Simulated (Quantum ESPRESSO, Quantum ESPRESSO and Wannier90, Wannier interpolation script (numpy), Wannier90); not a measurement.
# Spin Hall response of 2H NbTe2 monolayer

How well does 2H NbTe2 monolayer turn a charge current into a spin current?

Method: PBE, plane waves, spinors with spin–orbit coupling; Wannier interpolation, in Quantum ESPRESSO and Wannier90.

Report form: the programs' logs are mostly left out.

## (1) The starting structure

The cell holds 3 atoms: 1 Nb and 2 Te. Cell: a = 3.847 Å, b = 3.847 Å, c = 16.910 Å, α = 90.0°, β = 90.0°, γ = 120.0°. own sheet built from covalent radii, 13 A of vacuum; start for a relaxation. Vacuum lies along c.

 

## (2) Coarse relaxation

The built sheet is only a guess, so atoms and in-plane cell are relaxed first, cheaply: no spin–orbit coupling and a coarse mesh. The height of the cell is held.

File relax.in:

```
&control
  calculation = 'vc-relax', prefix = 'w', outdir = './tmp', pseudo_dir = './pseudo', forc_conv_thr = 2e-03, etot_conv_thr = 1e-5, nstep = 45
/
&system
  ibrav = 0, nat = 3, ntyp = 2
  ecutwfc = 74
  occupations = 'smearing', smearing = 'fd', degauss = 0.003675
/
&electrons
  conv_thr = 1e-09, mixing_beta = 0.4, electron_maxstep = 100
/
&ions
/
&cell
  cell_dofree = '2Dxy', press_conv_thr = 2.0
/
CELL_PARAMETERS angstrom
 3.8474800000 0.0000000000 0.0000000000
 -1.9237400000 3.3320150000 0.0000000000
 0.0000000000 0.0000000000 16.9100000000
ATOMIC_SPECIES
 Nb 1.0 Nb.upf
 Te 1.0 Te.upf
ATOMIC_POSITIONS crystal
 Nb 0.0000000000 0.0000000000 0.5000000000
 Te 0.3333333300 0.6666666700 0.6156550000
 Te 0.3333333300 0.6666666700 0.3843450000
K_POINTS automatic
 5 5 1 0 0 0
```

Launch:

```bash
$ OMP_NUM_THREADS=1 mpirun -n 4 pw.x -nk 4 -in relax.in > relax.out
```

Wall time 2.4 min (4 MPI ranks of Arm Neoverse V2, shared host).

Over 11 geometries the lattice constant goes from 3.847 to 3.701 Å and the thickness between the outer atoms from 3.91 to 3.68 Å; the total force ends at 0.011 eV/Å.

## (3) Relaxation

A finer mesh and a tighter force limit finish the relaxation; a new start also renews the basis for the changed cell.

File relax.in:

```
&control
  calculation = 'vc-relax', prefix = 'w', outdir = './tmp', pseudo_dir = './pseudo', forc_conv_thr = 4e-04, etot_conv_thr = 1e-5, nstep = 45
/
&system
  ibrav = 0, nat = 3, ntyp = 2
  ecutwfc = 74
  occupations = 'smearing', smearing = 'fd', degauss = 0.003675
/
&electrons
  conv_thr = 1e-09, mixing_beta = 0.4, electron_maxstep = 100
/
&ions
/
&cell
  cell_dofree = '2Dxy', press_conv_thr = 0.5
/
CELL_PARAMETERS angstrom
 3.7014657325 0.0000000000 0.0000000000
 -1.8507328662 3.2055633556 0.0000000000
 0.0000000000 0.0000000000 16.9100000000
ATOMIC_SPECIES
 Nb 1.0 Nb.upf
 Te 1.0 Te.upf
ATOMIC_POSITIONS crystal
 Nb -0.0000000000 -0.0000000000 0.5000000000
 Te 0.3333333333 0.6666666667 0.6089327043
 Te 0.3333333333 0.6666666667 0.3910672957
K_POINTS automatic
 7 7 1 0 0 0
```

It took 92 s on 4 MPI ranks.

Over 8 geometries the lattice constant goes from 3.701 to 3.694 Å and the thickness between the outer atoms from 3.68 to 3.69 Å; the total force ends at 0.0091 eV/Å.

## (4) The state with spin–orbit coupling

A spin Hall current needs spin–orbit coupling here, so the states are spinors from the start. The run fixes the density and the energy scale for the windows of the Wannier step.

File scf.in:

```
&control
  calculation = 'scf', prefix = 'w', outdir = './tmp', pseudo_dir = './pseudo'
/
&system
  ibrav = 0, nat = 3, ntyp = 2
  ecutwfc = 70
  occupations = 'smearing', smearing = 'fd', degauss = 0.003675
  nbnd = 59
  noncolin = .true., lspinorb = .true.
/
&electrons
  conv_thr = 1e-09, mixing_beta = 0.4, mixing_mode = 'plain', electron_maxstep = 100
/
CELL_PARAMETERS angstrom
 3.69426091 0.00000000 0.00000000
 -1.84713046 3.19932380 0.00000000
 0.00000000 0.00000000 16.91000000
ATOMIC_SPECIES
 Nb 1.0 Nb.upf
 Te 1.0 Te.upf
ATOMIC_POSITIONS crystal
 Nb 0.00000000 0.00000000 0.50000000
 Te 0.33333333 0.66666667 0.60903301
 Te 0.33333333 0.66666667 0.39096699
K_POINTS automatic
 7 7 1 0 0 0
```

Launch:

```bash
$ OMP_NUM_THREADS=1 mpirun -n 4 pw.x -nk 4 -in scf.in > scf.out
```

Elapsed: 56 s, on 4 MPI ranks; 3.7 min of CPU time.

Numbers from this step:

* Fermi energy: 1.677 eV

The run, held to time reversal, converged; its Fermi energy lies at 1.68 eV on this program's zero.

## (5) Reference path

A path that lies mostly off the mesh serves as the test of the interpolation.

File bands.in:

```
&control
  calculation = 'bands', prefix = 'w', outdir = './tmp', pseudo_dir = './pseudo', verbosity = 'low'
/
&system
  ibrav = 0, nat = 3, ntyp = 2
  ecutwfc = 70
  occupations = 'smearing', smearing = 'fd', degauss = 0.003675
  nbnd = 59
  noncolin = .true., lspinorb = .true.
/
&electrons
  conv_thr = 1e-09, mixing_beta = 0.4, mixing_mode = 'plain', electron_maxstep = 100, diago_full_acc = .true.
/
CELL_PARAMETERS angstrom
 3.69426091 0.00000000 0.00000000
 -1.84713046 3.19932380 0.00000000
 0.00000000 0.00000000 16.91000000
ATOMIC_SPECIES
 Nb 1.0 Nb.upf
 Te 1.0 Te.upf
ATOMIC_POSITIONS crystal
 Nb 0.00000000 0.00000000 0.50000000
 Te 0.33333333 0.66666667 0.60903301
 Te 0.33333333 0.66666667 0.39096699
K_POINTS crystal_b
4
 0.00000000 0.00000000 0.00000000 10
 0.50000000 0.00000000 0.00000000 10
 0.33333333 0.33333333 0.00000000 10
 0.00000000 0.00000000 0.00000000 10
```

Launch:

```bash
$ OMP_NUM_THREADS=1 mpirun -n 4 pw.x -nk 4 -in bands.in > bands.out
```

Run time: 3.1 min. Hardware: 4 MPI ranks.

## (6) Non-self-consistent run

This interface needs every point of a uniform mesh, without symmetry, and many empty states for the outer window.

File nscf.in:

```
&control
  calculation = 'nscf', prefix = 'w', outdir = './tmp', pseudo_dir = './pseudo', verbosity = 'low'
/
&system
  ibrav = 0, nat = 3, ntyp = 2
  ecutwfc = 70
  occupations = 'smearing', smearing = 'fd', degauss = 0.003675
  nbnd = 122
  noncolin = .true., lspinorb = .true.
  nosym = .true., noinv = .true.
/
&electrons
  conv_thr = 1e-09, mixing_beta = 0.4, mixing_mode = 'plain', electron_maxstep = 100, diago_full_acc = .true.
/
CELL_PARAMETERS angstrom
 3.69426091 0.00000000 0.00000000
 -1.84713046 3.19932380 0.00000000
 0.00000000 0.00000000 16.91000000
ATOMIC_SPECIES
 Nb 1.0 Nb.upf
 Te 1.0 Te.upf
ATOMIC_POSITIONS crystal
 Nb 0.00000000 0.00000000 0.50000000
 Te 0.33333333 0.66666667 0.60903301
 Te 0.33333333 0.66666667 0.39096699
K_POINTS crystal
16
 0.0000000000 0.0000000000 0.0000000000 0.06250000
 0.0000000000 0.2500000000 0.0000000000 0.06250000
 0.0000000000 0.5000000000 0.0000000000 0.06250000
 ... (the rest of the uniform mesh)
```

Launch:

```bash
$ OMP_NUM_THREADS=1 mpirun -n 4 pw.x -nk 4 -in nscf.in > nscf.out
```

It took 4.8 min on 4 MPI ranks; 19 min of CPU time.

## (7) The interface to Wannier90

Overlaps between neighbouring points give spreads and the position operator; the spin matrices serve the spin current.

File pw2wan.in:

```
&inputpp
  outdir = './tmp', prefix = 'w', seedname = 'w'
  write_mmn = .true., write_amn = .true., write_spn = .true., spn_formatted = .true.
/
```

Launch:

```bash
$ OMP_NUM_THREADS=1 mpirun -n 4 pw2wannier90.x -in pw2wan.in > pw2wannier90.out
```

Wall time 33 s (4 MPI ranks); 2.2 min of CPU time.

## (8) Wannier90

The subspace is chosen for smoothness across the zone with the frozen states kept; with no localisation steps the functions are the projections of the trial orbitals on that subspace.

File w.win:

```
num_wann = 28
num_bands = 94
exclude_bands = 1-28
dis_win_max = 19.94
dis_froz_max = 4.68
dis_num_iter = 100
dis_conv_tol = 1e-7
dis_mix_ratio = 0.8
num_iter = 0
conv_tol = 1e-6
conv_window = 4
num_print_cycles = 50
guiding_centres = true
spinors = true
spn_formatted = true
write_u_matrices = true
begin projections
f=0.000000,0.000000,0.500000:s;d
f=0.333333,0.666667,0.609033:s;p
f=0.333333,0.666667,0.390967:s;p
end projections
begin unit_cell_cart
ang
 3.69426091 0.00000000 0.00000000
 -1.84713046 3.19932380 0.00000000
 0.00000000 0.00000000 16.91000000
end unit_cell_cart
begin atoms_frac
Nb 0.00000000 0.00000000 0.50000000
Te 0.33333333 0.66666667 0.60903301
Te 0.33333333 0.66666667 0.39096699
end atoms_frac
mp_grid = 4 4 1
begin kpoints
 0.0000000000 0.0000000000 0.0000000000
 0.0000000000 0.2500000000 0.0000000000
 0.0000000000 0.5000000000 0.0000000000
 ... (the rest of the uniform mesh)
end kpoints
```

Launch:

```bash
$ OMP_NUM_THREADS=1 mpirun -n 4 wannier90.x w > wannier90.out
```

Wannier90's subspace iteration was stopped at its cap, which is common practice; the check of the interpolation is the first test of the model.

This step gave:

| Quantity | Value |
| --- | --- |
| gauge-invariant spread | 39.47 Å² |
| diagonal spread | 15.09 Å² |
| off-diagonal spread | 15.81 Å² |
| total spread | 70.36 Å² |

## (9) Check of the interpolation

Before any sum the model is held against the path.

File w.win:

```
(the same file with)
geninterp = true
```

Launch:

```bash
$ OMP_NUM_THREADS=1 postw90.x w > geninterp.out
```

Wannier model against the run's bands. The electronic bands at the labelled points (eV, zero at the Fermi level; # counts the bands kept):

```csv
point,#9,#10,#11,#12,#13,#14,#15,#16
Γ,-0.68,-0.68,-0.34,-0.34,0.24,0.24,2.64,2.64
halfway,-1.08,-1.08,-0.70,-0.70,-0.19,-0.19,1.94,1.94
M,-1.36,-1.36,-0.38,-0.38,-0.27,-0.27,1.97,1.97
halfway,-1.60,-1.39,-1.10,-1.06,0.26,0.37,1.87,1.89
K,-2.38,-2.27,-1.47,-1.42,0.85,1.03,1.59,1.61
halfway,-1.41,-1.22,-0.87,-0.60,-0.10,-0.02,1.56,1.71
Γ,-0.68,-0.68,-0.34,-0.34,0.24,0.24,2.64,2.64
```

The same for DFT:

```csv
point,#9,#10,#11,#12,#13,#14,#15,#16
Γ,-0.68,-0.68,-0.34,-0.34,0.24,0.24,2.64,2.64
M,-1.36,-1.36,-0.38,-0.38,-0.27,-0.27,1.97,1.97
K,-2.48,-2.31,-1.40,-1.38,0.39,0.58,1.58,1.60
Γ,-0.68,-0.68,-0.34,-0.34,0.24,0.24,2.64,2.64
```

Read from the output:

| Item | Value |
| --- | --- |
| miss along the path near the Fermi energy, r.m.s. | 0.0929 eV |
| miss along the path near the Fermi energy, largest | 0.4705 eV |

## (10) Interpolation on dense meshes

The spin Berry curvature peaks sharply where spin–orbit coupling splits states near the Fermi energy, so the sum is repeated on finer meshes, and a temperature smooths the occupation step.

A script takes Wannier90's subspace and gauge as they are, with no iterations of its own, and reads the exact spin matrices. Pairs of states closer than 0.02 eV are damped in the spin and orbital sums (the key broadening serves the optics alone). Meshes are rounded to multiples of the Wannier mesh, and the results are averaged over the point group, which imposes its zeros and equalities. The cell holds 16.9 Å along the normal, vacuum included. Logs give S/cm of that cell; tables and results give the sheet's conductance, and components with a current or field along the normal have no meaning.

File berry.in:

```
seed = w
model = wannier90
reduce_mesh = true
fermi_energy = 1.67735
temperature = 100
threads = 4
electrons = 17
meshes = 52 52 1  108 108 1  164 164 1
outer_window = -10.51 19.94
frozen_window = -10.51 4.68
broadening = 0.1
plane = -0.5 -0.5 -0.0  1 0 0  0 1 0
plane_points = 61
node_window = 0.2
node_mesh = 14
```

Launch:

```bash
$ python berry.py berry.in
```

The model misses the run's bands near the Fermi energy by more than 50 meV r.m.s. or 400 meV, so its sums are not taken as properties.

Numbers from this step:

```yaml
least_singular_value_of_the_projections: 0.08364
miss_along_the_path_near_the_fermi_energy_r_m_s: 0.0929 eV
miss_along_the_path_near_the_fermi_energy_largest: 0.4705 eV
```

## (11) Spin Hall conductivity by postw90

postw90 gives one component by its own formula, as a check of size and sign.

File w.win:

```
(the same file with)
berry = true
berry_task = shc
shc_method = qiao
berry_kmesh = 48 48 1
shc_alpha = 1
shc_beta = 2
shc_gamma = 3
kubo_adpt_smr = false
kubo_smr_fixed_en_width = 0.02
fermi_energy_min = 0.6774
fermi_energy_max = 2.6774
fermi_energy_step = 0.1
```

Launch:

```bash
$ OMP_NUM_THREADS=1 mpirun -n 4 postw90.x w > shc.out
```

T = 0 K, mesh [48, 48, 1]. Table of spin Hall conductivity, z:xy by shift of the Fermi energy, zero at the Fermi energy typed for the model:

```csv
shift of the Fermi energy (eV),"spin Hall conductivity, z:xy ((hbar/e) e²/h)"
-1.000,0.17
-0.900,0.341
-0.800,0.668
-0.700,0.961
-0.600,0.493
-0.500,-0.022
-0.400,-0.605
-0.300,-0.059
-0.200,0.03
-0.100,-0.07
0.000,-0.132
0.100,-0.103
0.200,-0.065
0.300,-0.049
0.400,-0.045
0.500,-0.047
0.600,-0.056
0.700,-0.066
0.800,-0.09
0.900,-0.11
1.000,-0.044
```

The scan is centred on the Fermi energy typed for the model. At zero temperature and on this coarse mesh it is a rough check.

## (12) What came out

| Quantity | Value |
| --- | --- |
| Hall conductivities | none obtained |

No Hall value is taken from this chain: the model missed its limits, as told above.

[Logs and program files are shortened in this print: banners, set-up blocks, solver, clock and traceback lines can be left out without a mark of their own.]

[Logs are printed without paths, hosts, clocks, repeated set-up lines and the standing remarks that a program may print on its own settings, such as how far it seeks lower states.]

[Hosts, paths, dates, database ids (printed as entryN), source tags and the programs' standing remarks are cut or masked in the printed files.]

[Where a cell is said to come from a database of computed structures, the database is the Materials Project.]

[Lattice constants of own cells that a recipe calls measured were typed without a cited source.]

[This study's Quantum ESPRESSO runs used version 7.5.]
